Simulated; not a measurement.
# The stack of Bi2Te3 quintuple layer under 1T-BiTeI, shifted by two thirds of the diagonal between two gates, part 3 of 3

Aim: screening and gap of the neutral stack of Bi2Te3 quintuple layer under 1T-BiTeI, shifted by two thirds of the diagonal between oppositely charged gates.

Plane-wave DFT, r2SCAN-D4, built-in PAW.

So far, gap on the k-mesh (eV): step 3 (gated layer, displacement field 0) 1.21; step 4 (displacement field 0.543 V/nm) 1.24; step 5 (displacement field 1.09 V/nm) 1.25; step 6 (displacement field 2.17 V/nm) 1.27; step 7 (displacement field 4.34 V/nm) 1.26.

### 8. The series together

This step: plane-wave DFT, r2SCAN-D4, built-in PAW; response to a displacement field between two gates.

The potential behind each gate is read from every run and counted from the uncharged case.

Numbers from this step:

| Quantity | Value |
| --- | --- |
| electrostatic distance between the gates | 7.112 Å |
| geometric distance between the gates | 22.69 Å |

Electron's potential behind the upper gate less behind the lower, less the value without field. The step of the electron's potential energy between the gates by displacement field D/eps0:

```tsv
displacement field D/eps0 (V/nm)	step of the electron's potential energy between the gates (eV)
0.00	0
0.54	0.385
1.09	0.771
2.17	1.54
4.34	3.09
```

The smaller of the gaps on the path and on the k-mesh, counted as 0 under 0.03 eV. Gap against displacement field D/eps0:

```tsv
displacement field D/eps0 (V/nm)	gap (eV)
0.00	1.21
0.54	1.24
1.09	1.25
2.17	1.27
4.34	1.26
```

By hand: 4.34 V/nm over the 22.69 Å between the sheets would give 9.85 V in vacuum; the run has 3.09 V, as over 7.11 Å.

### 9. Varying the input

This step: plane-wave DFT, r2SCAN-D4, built-in PAW.

An input spoilt on purpose, to show how the run answers: it repeats the earlier run at 0.543 V/nm with crystal.lattice to [[8.2753303, -0.0, -0.0], [-4.13766515, 7.16664626, 0.0], [0.0, 0.0, 110.34128328]], and scf.max_iter set to 100.

The cell differs from the one that the last finished run ended in (a 4.379 → 8.275 Å, b 4.379 → 8.275 Å, c 58.390 → 110.341 Å).

input.yaml reads:

```yaml
crystal:
  lattice:
    - [8.2753303, 0.0, 0.0]
    - [-4.13766515, 7.16664626, 0.0]
    - [0.0, 0.0, 110.34128328]
  atoms:
    - { symbol: Te, position: [0.3333333333, 0.6666666667, 0.3742073144] }
    - { symbol: Bi, position: [0.6666666667, 0.3333333333, 0.4035506733] }
    - { symbol: Te, position: [0.0, 0.0, 0.4387881967] }
    - { symbol: Bi, position: [0.3333333333, 0.6666666667, 0.4740138726] }
    - { symbol: Te, position: [0.6666666667, 0.3333333333, 0.5033690819] }
    - { symbol: I, position: [0.3333333333, 0.6666666667, 0.5612432645] }
    - { symbol: Bi, position: [0.6666666667, 0.3333333333, 0.5967060305] }
    - { symbol: Te, position: [0.0, 0.0, 0.6257926856] }
  periodic: [true, true, false]
  symmetry: { detect: true }
kpoints:
  mp_grid: { grid: [18, 18, 1] }
  band_path:
    path: [[0, 0, 0], [0.5, 0, 0], [0.33333333, 0.33333333, 0], [0, 0, 0]]
    npoints: 16
hamiltonian:
  xc: r2scan
  dispersion: d4
scf:
  occupations: { method: fermi_dirac, width: 0.02585 }
  convergence: { dr2_threshold: 1.0e-10 }
  max_iter: 100
output:
  forces: true
  eigenvalues: true
  write_potential: true
  write_density: true
  volumetric_format: npy
external_charges:
  - { charge: 0, barrier: 10, axis: 3, height: 39.04, sigma: 0.25 }
  - { charge: -0.004982, axis: 3, height: 40.54, sigma: 0.33 }
  - { charge: 0, barrier: 10, axis: 3, height: 19.35, sigma: 0.25 }
  - { charge: 0.004982, axis: 3, height: 17.85, sigma: 0.33 }
```

On the command line:

```
dft run input.yaml --threads 4 --pin off --max-ram 12288MiB --backend cpu --events-out ev --progress --plain --runs-dir out
```

Numbers of over 12 decimals in the logs are rounded to 6 here.

Log:

```text
Error: external_charges (a charge that the atoms' files do not serve) (external_charges[1], a sheet, lies 0.75 Å from atom 0 (Te), within 1.40 Å plus six of its widths, and a PAW file's own terms there do not include the sheet; place the sheet farther away) — an external charge that reaches too far into the augmentation sphere of an atom on a fully relativistic file, on a PAW file that does not hold its frozen core,  [...]
```

Wall time 0.32 s (4 threads of Intel Xeon Platinum 8259CL at 2.50GHz (Skylake/Cascade Lake), shared host); peak memory 0.12 GiB.

The program refused the input before any cycle.

The program's message: “Error: external_charges (a charge that the atoms' files do not serve) (external_charges[1], a sheet, lies 0.75 Å from atom 0 (Te), within 1.40 Å plus six of its widths, and a PAW file's own terms ther …”

The fault put into the input: a lattice typed in bohr.

### 10. The same run with other settings: scf.eigensolver.kind = "davidson"

Another changed input: it repeats the earlier run at 0.543 V/nm with scf.eigensolver.kind to davidson.

Changes to input.yaml since step 9:

```diff
@@ -2,5 +2,5 @@
   lattice:
-    - [8.2753303, 0.0, 0.0]
-    - [-4.13766515, 7.16664626, 0.0]
-    - [0.0, 0.0, 110.34128328]
+    - [4.3791162623, 0.0, 0.0]
+    - [-2.1895581312, 3.7924259293, 0.0]
+    - [0.0, 0.0, 58.390093295]
   atoms:
@@ -27,3 +27,3 @@
   convergence: { dr2_threshold: 1.0e-10 }
-  max_iter: 100
+  eigensolver: { kind: davidson }
 output:
```

Log:

```text
[...]
Crystal: 8 atoms, lattice volume = 969.712 Å³
Basis set: ecut = 500 eV, 24291 PW (Γ), exchange–correlation on 128×128×1728 points (64 copies of the dense FFT grid, shifted against one another)
Bands: 76, of which v1, the nominal top of the filled ones, is band 63 counted from 1 (62 counted from 0)
Symmetry: 6 space group operations
[...]
k-points: 37 of 324 (time reversal used)
[...]
SCF iter   1: F=—  HF=-72743.837397 eV  |F-HF|=—  |Δ(HF+E_count)|=         —  Δρ=2.02e-3  dr2=6.29e-1  dr2_τ=9.88e-3  ethr=1.77e-3  ⟨swp⟩=19.3  Hψ=12989  notcnv=26  reapply=1
[...]
SCF iter  18: F=-72743.846655 eV  HF=-72743.846655 eV  |F-HF|=1.46e-10  |Δ(HF+E_count)|=   1.11e-9  Δρ=8.41e-8  dr2=4.73e-11  dr2_τ=1.89e-12  ethr=1.71e-12 (applied; sched 1.00e-12)  ⟨swp⟩=3.2  Hψ=5248  notcnv=0
SCF 1 converged in 18 iterations: F = -72743.846655 eV  dr2 = 4.73e-11
[...]
SCF converged after 18 iterations
Free energy (F): -72743.846655 eV
[...]
Internal energy: -72743.846655 eV  (E = F + TS)
E sigma→0 (E₀):  -72743.846655 eV
Fermi energy:    -4.426484 eV
[...]
--- Forces (eV/Å), atoms and charges each counted from 1 ---
  atom   1  Te     0.00000000     0.00000000     0.23443464
  atom   2  Bi     0.00000000    -0.00000000     0.03249757
  atom   3  Te    -0.00000000    -0.00000000    -0.01642010
  atom   4  Bi    -0.00000000     0.00000000     0.01251103
  atom   5  Te     0.00000000    -0.00000000    -0.00521503
  atom   6  I     -0.00000000     0.00000000    -0.00484194
  atom   7  Bi    -0.00000000     0.00000000    -0.01034918
  atom   8  Te    -0.00000000    -0.00000000    -0.23491034
  external charge   1     0.00000000     0.00000000     0.25059947
  external charge   2     0.00000000     0.00000000    -0.00013600
  external charge   3     0.00000000     0.00000000    -0.25830554
  external charge   4     0.00000000     0.00000000     0.00013437
  max |Σ_I F_I| component, the external charges' with the atoms': 1.04e-6 eV/Å
--- Band table (eV; the first three rows and the last of 37) ---
  k-point 0: bands = [... 59 lower, -5.7507, -5.4775, -5.4775, -5.3779, -3.8503, -3.7042, -3.3880, -3.3880, ... 9 higher]
  k-point 1: bands = [... 59 lower, -5.7831, -5.4772, -5.4554, -5.1906, -3.7029, -3.5943, -3.4102, -3.3352, ... 9 higher]
  k-point 2: bands = [... 59 lower, -5.7131, -5.4249, -5.2603, -5.1498, -3.6232, -3.4640, -3.1982, -3.0566, ... 9 higher]
  k-point 36: bands = [... 59 lower, -6.2984, -6.2571, -5.5084, -5.5074, -2.9426, -2.5854, -2.3106, -2.1614, ... 9 higher]
```

Wall time 7.7 min (4 threads); peak memory 5 GiB; 30 min of CPU time.

This step gave:

| Item | Value |
| --- | --- |
| gap on the k-mesh | 1.238 eV |
| gap along the path | 1.240 eV |
| smallest direct gap along the path | 1.464 eV |
| gap, the smaller of path and mesh | 1.238 eV |
| potential beyond the upper barrier and gate, less the barrier, from the Fermi level | 4.407 eV |

The electronic bands at the labelled points (eV, zero at the Fermi level of the run, which the smearing sets inside the gap):

```tsv
point	band 60	band 61	band 62	band 63	band 64	band 65	band 66	band 67
Γ	-1.32	-1.05	-1.05	-0.95	0.58	0.72	1.04	1.04
halfway	-1.62	-1.51	-1.07	-0.77	1.03	1.30	1.61	1.85
M	-2.10	-1.67	-1.33	-1.27	1.04	1.30	1.75	1.89
halfway	-1.84	-1.63	-1.30	-1.03	1.48	1.68	1.92	1.97
K	-1.87	-1.83	-1.08	-1.08	1.48	1.84	2.12	2.27
halfway	-1.43	-1.32	-0.97	-0.87	1.28	1.44	1.79	1.80
Γ	-1.32	-1.05	-1.05	-0.95	0.58	0.72	1.04	1.04
```

Force by atom:

```tsv
atom	x (eV/Å)	y (eV/Å)	z (eV/Å)	size
Te1	0.000	0.000	0.234	0.234
Bi2	0.000	0.000	0.032	0.032
Te3	0.000	0.000	-0.016	0.016
Bi4	0.000	0.000	0.013	0.013
Te5	0.000	0.000	-0.005	0.005
I6	0.000	0.000	-0.005	0.005
Bi7	0.000	0.000	-0.010	0.010
Te8	0.000	0.000	-0.235	0.235
```

```tsv
quantity	this run	earlier run	difference
gap along the path (eV)	1.240	1.240	-2.0e-6
smallest direct gap along the path (eV)	1.464	1.464	-1.0e-6
gap on the k-mesh (eV)	1.238	1.238	-1.5e-6
potential beyond the upper barrier and gate, less the barrier, from the Fermi level (eV)	4.407	4.407	0
```

Nothing in the table moves by 0.01 in its unit. The run took 18 SCF cycles against 19.

The path shows an indirect gap of 1.24 eV (valence top between K and Γ, conduction bottom at Γ). The least direct gap is 1.46 eV.

### 11. What came out

```yaml
gap_with_uncharged_gates: 1.21 eV
electrostatic_distance_between_the_gates: 7.11 Å
geometric_distance_between_the_gates: 22.7 Å
gap_at_4p34_v_nm: 1.26 eV
```

What this shows: The gap goes from 1.21 to 1.26 eV at 4.3 V/nm. The layers screen the field: the voltage is that of a vacuum gap 15.6 Å narrower than the real distance. The gates are charged sheets behind model barriers, not atoms. Gaps are the smaller of those on the path and on the mesh; band edges between these points would make them smaller still. Spin-orbit coupling is left out, which matters for the bands of elements this heavy.

[Logs are printed without paths, hosts, clocks, repeated set-up lines and the standing remarks that a program may print on its own settings, such as how far it seeks lower states.]

[Hosts, paths, dates, database ids (printed as entryN), source tags and the programs' standing remarks are cut or masked in the printed files.]

[Maps of the electrostatic potential energy from the program leave out the sawtooth potential of an applied field or a dipole correction, so their vacuum need not be flat; planar profiles and work functions include it.]
